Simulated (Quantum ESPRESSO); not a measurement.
# Tuning the work function of Al(100), part 6 of 10

Which overlayers raise and which lower the work function of Al(100), and does electronegativity predict it?

Quantum ESPRESSO 7.5; plane-wave DFT, PBE, GBRV ultrasoft pseudopotentials.

So far. Step 7 (Projections on atomic orbitals, Cu overlayer): The atomic orbitals miss 1.0 % of the occupied states; for empty states the projections can miss much more. Step 8 (Relaxation with pw.x, Ag overlayer): The relaxation lowers the energy by 11 meV an atom. On the free atoms the largest force ends at 0.014 eV/Å.

## (9) Self-consistent run, Ag overlayer

Ag.esm.in

```
&control
  prefix = 'Ag.esm'
  outdir = './out'
  pseudo_dir = './pseudo'
  calculation = 'scf'
  tprnfor = .true.
/
&system
  ibrav = 0
  nat = 6
  ntyp = 2
  ecutwfc = 40
  ecutrho = 200
  occupations = 'smearing'
  smearing = 'mv'
  degauss = 0.02
  assume_isolated = 'esm'
  esm_bc = 'bc1'
/
&electrons
  conv_thr = 1e-07
  mixing_beta = 0.4
  electron_maxstep = 120
  mixing_mode = 'local-TF'
/
ATOMIC_SPECIES
  Al  26.9815  al_pbe_v1.uspp.F.UPF
  Ag  107.8682  ag_pbe_v1.4.uspp.F.UPF
CELL_PARAMETERS angstrom
  2.86378246380552 0.00000000000000 0.00000000000000
  0.00000000000000 2.86378246380552 0.00000000000000
  0.00000000000000 0.00000000000000 27.10000000000000
ATOMIC_POSITIONS crystal
  Al  0.000000000000 0.000000000000 -0.184157158500
  Al  0.500000000000 0.500000000000 -0.109433911200
  Al  0.000000000000 0.000000000000 -0.034710664000
  Al  0.500000000000 0.500000000000 0.040152477300
  Al  0.000000000000 0.000000000000 0.113014103700
  Ag  0.500000000000 0.500000000000 0.184157158500
K_POINTS automatic
  8 8 1 0 0 0
```

Launch:

```sh
> OMP_NUM_THREADS=1 mpirun -n 4 pw.x -nk 4 -in Ag.esm.in > Ag.esm.out
```

Output:

```text
[banner, memory and clock lines left out]
Program PWSCF v.7.5 starts
[citation notice left out]

[...]
Message from routine setup:
[...]
bravais-lattice index     =            0
     lattice parameter (alat)  =       5.4118  a.u.
     unit-cell volume          =    1499.8435 (a.u.)^3
     number of atoms/cell      =            6
     number of atomic types    =            2
     number of electrons       =        34.00
     number of Kohn-Sham states=           21
     kinetic-energy cutoff     =      40.0000  Ry
     charge density cutoff     =     200.0000  Ry
     scf convergence threshold =      1.0E-07
     mixing beta               =       0.4000
     number of iterations used =            8  local-TF  mixing
     Exchange-correlation=  SLA  PW   PBX  PBC
                           (   1   4   3   4   0   0   0)

     Effective Screening Medium Method
     Boundary Conditions: Vacuum-Slab-Vacuum
     total charge in unit cell        =   0.0000
     grid points for fit at edges     =        4

[...]
PseudoPot. # 1 for Al read from file:
     ./pseudo/al_pbe_v1.uspp.F.UPF
     Pseudo is Ultrasoft + core correction, Zval =  3.0
     Generated by new atomic code, or converted to UPF format
     Using radial grid of  893 points,  3 beta functions with:
                l(1) =   0
                l(2) =   1
                l(3) =   2
     Q(r) pseudized with  8 coefficients,  rinner =    0.900   0.900   0.900
                                                       0.900   0.900

     PseudoPot. # 2 for Ag read from file:
     ./pseudo/ag_pbe_v1.4.uspp.F.UPF
     Pseudo is Ultrasoft + core correction, Zval = 19.0
     Generated by new atomic code, or converted to UPF format
     Using radial grid of  887 points,  6 beta functions with:
                l(1) =   0
                l(2) =   0
                l(3) =   1
                l(4) =   1
                l(5) =   2
                l(6) =   2
     Q(r) pseudized with  6 coefficients,  rinner =    1.300   1.300   1.300
                                                       1.300   1.300

     atomic species   valence    mass     pseudopotential
     Al                3.00    26.98150     Al( 1.00)
     Ag               19.00   107.86820     Ag( 1.00)

      8 Sym. Ops. (no inversion) found

[...]
number of k points=    15  Marzari-Vanderbilt smearing, width (Ry)=  0.0200
[...]
Dense  grid:    71623 G-vectors     FFT dimensions: (  25,  25, 240)

     Smooth grid:    51267 G-vectors     FFT dimensions: (  24,  24, 216)

     Initial potential from superposition of free atoms

     starting charge      33.4876, renormalised to      34.0000

     negative rho (up, down):  1.529E-03 0.000E+00
     Starting wfcs are   33 randomized atomic wfcs

     per-process dynamical memory:    57.4 Mb

     Self-consistent Calculation

     iteration #  1     ecut=    40.00 Ry     beta= 0.40
     Davidson diagonalization with overlap
     c_bands:  5 eigenvalues not converged
     c_bands:  2 eigenvalues not converged
     ethr =  1.00E-02,  avg # of iterations = 15.2

     negative rho (up, down):  7.389E-02 0.000E+00

     total energy              =    -327.22988985 Ry
     estimated scf accuracy    <     217.78537681 Ry

     iteration #  2     ecut=    40.00 Ry     beta= 0.40
[...]
negative rho (up, down):  1.241E-01 0.000E+00

[...]
total energy              =    -324.86414869 Ry
     estimated scf accuracy    <      81.17155139 Ry

     iteration #  3     ecut=    40.00 Ry     beta= 0.40
[...]
c_bands:  3 eigenvalues not converged
     c_bands:  2 eigenvalues not converged
[...]
negative rho (up, down):  9.837E-02 0.000E+00

[...]
total energy              =    -326.65269263 Ry
     estimated scf accuracy    <      13.66848993 Ry

     iteration #  4     ecut=    40.00 Ry     beta= 0.40
[...]
c_bands:  2 eigenvalues not converged
[...]
negative rho (up, down):  5.171E-02 0.000E+00

[...]
total energy              =    -328.30423474 Ry
     estimated scf accuracy    <       2.12129444 Ry

     iteration #  5     ecut=    40.00 Ry     beta= 0.40
[...]
negative rho (up, down):  4.942E-02 0.000E+00

[...]
total energy              =    -329.21533615 Ry
     estimated scf accuracy    <      12.49644792 Ry

     iteration #  6     ecut=    40.00 Ry     beta= 0.40
[...]
negative rho (up, down):  5.590E-02 0.000E+00

[...]
total energy              =    -328.90957056 Ry
     estimated scf accuracy    <       6.53272014 Ry

[...]
iteration # 37     ecut=    40.00 Ry     beta= 0.40
[...]
negative rho (up, down):  1.269E-03 0.000E+00

[...]
total energy              =    -329.09649894 Ry
     estimated scf accuracy    <       0.00000018 Ry

     iteration # 38     ecut=    40.00 Ry     beta= 0.40
[...]
negative rho (up, down):  1.261E-03 0.000E+00

[...]
total energy              =    -329.09649498 Ry
     estimated scf accuracy    <       0.00000034 Ry

     iteration # 39     ecut=    40.00 Ry     beta= 0.40
[...]
negative rho (up, down):  1.259E-03 0.000E+00

[...]
total energy              =    -329.09650380 Ry
     estimated scf accuracy    <       0.00000037 Ry

     iteration # 40     ecut=    40.00 Ry     beta= 0.40
[...]
negative rho (up, down):  1.304E-03 0.000E+00

[...]
End of self-consistent calculation

          k = 0.0000 0.0000 0.0000 (  6479 PWs)   bands (ev):

   -96.9527 -60.4152 -60.3754 -60.3754 -15.3161 -14.5525 -13.2180 -11.6083
   -10.5690 -10.4791  -9.1383  -8.7766  -8.7766  -8.2645  -7.2410  -5.4714
    -3.1460  -1.0903  -0.4657  -0.3000   0.9624

          k = 0.0000 0.1250 0.0000 (  6455 PWs)   bands (ev):

   -96.9518 -60.4140 -60.3892 -60.3743 -15.0358 -14.2752 -12.9447 -11.3346
   -10.4711 -10.2311  -9.0639  -8.8574  -8.7580  -8.3858  -6.9909  -5.1251
    -2.8679  -2.0829  -1.3484  -0.8043  -0.1678

[...]
the Fermi energy is    -4.3802 ev

!    total energy              =    -329.09647841 Ry
     estimated scf accuracy    <       0.00000005 Ry
     smearing contrib. (-TS)   =      -0.00117355 Ry
     internal energy E=F+TS    =    -329.09530486 Ry

     The total energy is F=E-TS. E is the sum of the following terms:
     one-electron contribution =    3374.80767719 Ry
     hartree contribution      =   -1692.52844489 Ry
     xc contribution           =     -50.27655077 Ry
     ewald contribution        =   -1961.09798639 Ry

     convergence has been achieved in  40 iterations

     negative rho (up, down):  1.304E-03 0.000E+00

     Forces acting on atoms (cartesian axes, Ry/au):

     atom    1 type  1   force =     0.00000000    0.00000000   -0.00124132
     atom    2 type  1   force =     0.00000000    0.00000000    0.00120895
     atom    3 type  1   force =     0.00000000    0.00000000    0.00018829
     atom    4 type  1   force =     0.00000000    0.00000000    0.00010186
     atom    5 type  1   force =     0.00000000    0.00000000   -0.00057048
     atom    6 type  2   force =     0.00000000    0.00000000    0.00038027

     Total force =     0.001876     Total SCF correction =     0.000756
     SCF correction compared to forces is large: reduce conv_thr to get better values

[...]
```

Run time: 74 s. Hardware: 4 MPI ranks of Arm Neoverse V1, shared host; peak memory 0.57 GiB; 4.9 min of CPU time.

Read from the output:

| Quantity | Value |
| --- | --- |
| free energy | -4477.5857 eV |
| Fermi energy | -4.380 eV |
| vacuum line at the lower end of the cell, over the Fermi level | 4.338 eV |
| vacuum line at the upper end of the cell, over the Fermi level | 4.422 eV |

The potential energy, planar mean oscillates, so the rows of the table below give means over windows of 2.03 Å about each position, cut where the curve ends. Its maxima inside the range that stand out by 2 % of the span (Å: eV): -4.0: -2.00, -1.9: -2.03, 0.1: -2.00, 2.0: -2.41, 4.1: -2.77. Its minima: -5.0: -11.9, -2.9: -12.0, -0.9: -11.9, 1.1: -12.0, 3.0: -12.2, 5.0: -20.1.

Electrostatic potential energy of an electron; zero at the Fermi level. The potential energy, planar mean by z; means over each step:

z (Å), potential energy, planar mean (eV) and a bar from the least value:
```
   -12.54        4.3 ##############################
   -10.51        4.3 ##############################
    -8.48        4.3 ##############################
    -6.45        1.6 #######################
    -4.42       -6.7 ###
    -2.39       -6.8 ###
    -0.36       -6.8 ###
     1.67       -7.1 ##
     3.70       -8.0 
     5.73       -5.9 #####
     7.76        4.3 ##############################
     9.79        4.4 ##############################
    11.82        4.4 ##############################
```

The covered face stands at 4.42 eV against 4.20 eV when clean.

Inside the slab this potential holds the local part of the pseudopotentials, which can be repulsive at the nuclei; only its value in the vacuum has a meaning of its own.

## (10) Projected density of states, Ag overlayer

Ag.pdos.in

```
&projwfc
  prefix = 'Ag.esm'
  outdir = './out'
  filpdos = 'Ag.pdos'
  Emin = -12.38
  Emax = -0.38
  DeltaE = 0.1
  ngauss = 0
  degauss = 0.01
/
```

Launch:

```sh
> OMP_NUM_THREADS=1 mpirun -n 4 projwfc.x -in Ag.pdos.in > Ag.pdos.out
```

Output:

```text
[banner, memory and clock lines left out]
Program PROJWFC v.7.5 starts

          URL

     ./out/Ag.esm.save/

     IMPORTANT: XC functional enforced from input :
     Exchange-correlation= PBE
                           (   1   4   3   4   0   0   0)
     Any further DFT definition will be discarded
     Please, verify this is what you really want

     negative rho (up, down):  1.304E-03 0.000E+00

     Gaussian broadening (read from input): ngauss,degauss=   0    0.010000

     Calling projwave ....
     one sub-group per band group will be used

     linear algebra parallelized on   4 procs

  Problem Sizes
  natomwfc =           33
  nx       =           17
  nbnd     =           21
  nkstot   =           15
  npwx     =         1720
  nkb      =           63

     Atomic states used for projection
     (read from pseudopotential files):

     state #   1: atom   1 (Al ), wfc  1 (l=0 m= 1)
     state #   2: atom   1 (Al ), wfc  2 (l=1 m= 1)
     state #   3: atom   1 (Al ), wfc  2 (l=1 m= 2)
     state #   4: atom   1 (Al ), wfc  2 (l=1 m= 3)
     state #   5: atom   2 (Al ), wfc  1 (l=0 m= 1)
     state #   6: atom   2 (Al ), wfc  2 (l=1 m= 1)
     state #   7: atom   2 (Al ), wfc  2 (l=1 m= 2)
     state #   8: atom   2 (Al ), wfc  2 (l=1 m= 3)
     state #   9: atom   3 (Al ), wfc  1 (l=0 m= 1)
     state #  10: atom   3 (Al ), wfc  2 (l=1 m= 1)
     state #  11: atom   3 (Al ), wfc  2 (l=1 m= 2)
     state #  12: atom   3 (Al ), wfc  2 (l=1 m= 3)
     state #  13: atom   4 (Al ), wfc  1 (l=0 m= 1)
     state #  14: atom   4 (Al ), wfc  2 (l=1 m= 1)
     state #  15: atom   4 (Al ), wfc  2 (l=1 m= 2)
     state #  16: atom   4 (Al ), wfc  2 (l=1 m= 3)
     state #  17: atom   5 (Al ), wfc  1 (l=0 m= 1)
     state #  18: atom   5 (Al ), wfc  2 (l=1 m= 1)
     state #  19: atom   5 (Al ), wfc  2 (l=1 m= 2)
     state #  20: atom   5 (Al ), wfc  2 (l=1 m= 3)
     state #  21: atom   6 (Ag ), wfc  1 (l=0 m= 1)
     state #  22: atom   6 (Ag ), wfc  2 (l=1 m= 1)
     state #  23: atom   6 (Ag ), wfc  2 (l=1 m= 2)
     state #  24: atom   6 (Ag ), wfc  2 (l=1 m= 3)
     state #  25: atom   6 (Ag ), wfc  3 (l=2 m= 1)
     state #  26: atom   6 (Ag ), wfc  3 (l=2 m= 2)
     state #  27: atom   6 (Ag ), wfc  3 (l=2 m= 3)
     state #  28: atom   6 (Ag ), wfc  3 (l=2 m= 4)
     state #  29: atom   6 (Ag ), wfc  3 (l=2 m= 5)
     state #  30: atom   6 (Ag ), wfc  4 (l=0 m= 1)
     state #  31: atom   6 (Ag ), wfc  5 (l=1 m= 1)
     state #  32: atom   6 (Ag ), wfc  5 (l=1 m= 2)
     state #  33: atom   6 (Ag ), wfc  5 (l=1 m= 3)

[... projections of each state ...]
Lowdin Charges:

     Atom #   1: total charge =   2.9552, s =  1.0996,
     Atom #   1: total charge =   2.9552, p =  1.8556, pz=  0.5930, px=  0.6313, py=  0.6313,
     Atom #   1: total charge =   2.9552, d =  0.0000, dz2=  0.0000, dxz=  0.0000, dyz=  0.0000, dx2-y2=  0.0000, dxy=  0.0000,
     Atom #   2: total charge =   2.9450, s =  0.9039,
     Atom #   2: total charge =   2.9450, p =  2.0411, pz=  0.6844, px=  0.6784, py=  0.6784,
     Atom #   2: total charge =   2.9450, d =  0.0000, dz2=  0.0000, dxz=  0.0000, dyz=  0.0000, dx2-y2=  0.0000, dxy=  0.0000,
     Atom #   3: total charge =   2.9765, s =  0.9469,
     Atom #   3: total charge =   2.9765, p =  2.0296, pz=  0.6601, px=  0.6848, py=  0.6848,
     Atom #   3: total charge =   2.9765, d =  0.0000, dz2=  0.0000, dxz=  0.0000, dyz=  0.0000, dx2-y2=  0.0000, dxy=  0.0000,
     Atom #   4: total charge =   2.9212, s =  0.9166,
     Atom #   4: total charge =   2.9212, p =  2.0046, pz=  0.6586, px=  0.6730, py=  0.6730,
     Atom #   4: total charge =   2.9212, d =  0.0000, dz2=  0.0000, dxz=  0.0000, dyz=  0.0000, dx2-y2=  0.0000, dxy=  0.0000,
     Atom #   5: total charge =   2.7351, s =  0.7860,
     Atom #   5: total charge =   2.7351, p =  1.9492, pz=  0.6660, px=  0.6416, py=  0.6416,
     Atom #   5: total charge =   2.7351, d =  0.0000, dz2=  0.0000, dxz=  0.0000, dyz=  0.0000, dx2-y2=  0.0000, dxy=  0.0000,
     Atom #   6: total charge =  19.2401, s =  2.4949,
     Atom #   6: total charge =  19.2401, p =  7.0097, pz=  2.2616, px=  2.3741, py=  2.3741,
     Atom #   6: total charge =  19.2401, d =  9.7355, dz2=  1.9660, dxz=  1.9471, dyz=  1.9471, dx2-y2=  1.9161, dxy=  1.9591,
     Spilling Parameter:   0.0067

Note: The following floating-point exceptions are signalling: IEEE_DIVIDE_BY_ZERO IEEE_UNDERFLOW_FLAG
Note: The following floating-point exceptions are signalling: IEEE_DIVIDE_BY_ZERO IEEE_UNDERFLOW_FLAG
Note: The following floating-point exceptions are signalling: IEEE_DIVIDE_BY_ZERO IEEE_UNDERFLOW_FLAG
Note: The following floating-point exceptions are signalling: IEEE_DIVIDE_BY_ZERO IEEE_UNDERFLOW_FLAG
```

Wall time 1 s (4 MPI ranks); peak memory 0.09 GiB.

Numbers from this step:

```
spilling of the projection : 0.0067
```

Projected DOS an atom over height of the atomic layer and energy from the Fermi level. Columns are the atomic layers from the bottom up.

Ten even steps from '_' (0.10 states/eV) to '@' (5.18 states/eV), each cell a mean:
```
..__________
____________
..________..
____________
____________
____________
____________
____________
____________
____________
____________
__________..
__________--
__________@@
__________@@
__________++
__________##
__________--
__________..
____________
____________
____________
```
Columns: height of the atomic layer (Å) from -4.99 to 4.99; rows upwards: energy from the Fermi level (eV) from -8.00 to 1.40.

The atomic orbitals miss 0.7 % of the occupied states; for empty states the projections can miss much more.

(Part 6 of 10 ends here.)

[Logs are printed without paths, hosts, clocks, repeated set-up lines and the standing remarks that a program may print on its own settings, such as how far it seeks lower states.]

[Hosts, paths, dates, database ids (printed as entryN), source tags and the programs' standing remarks are cut or masked in the printed files.]

[Maps of the electrostatic potential energy from the unnamed code leave out the sawtooth potential of an applied field or a dipole correction, so their vacuum need not be flat; planar profiles and work functions include it.]
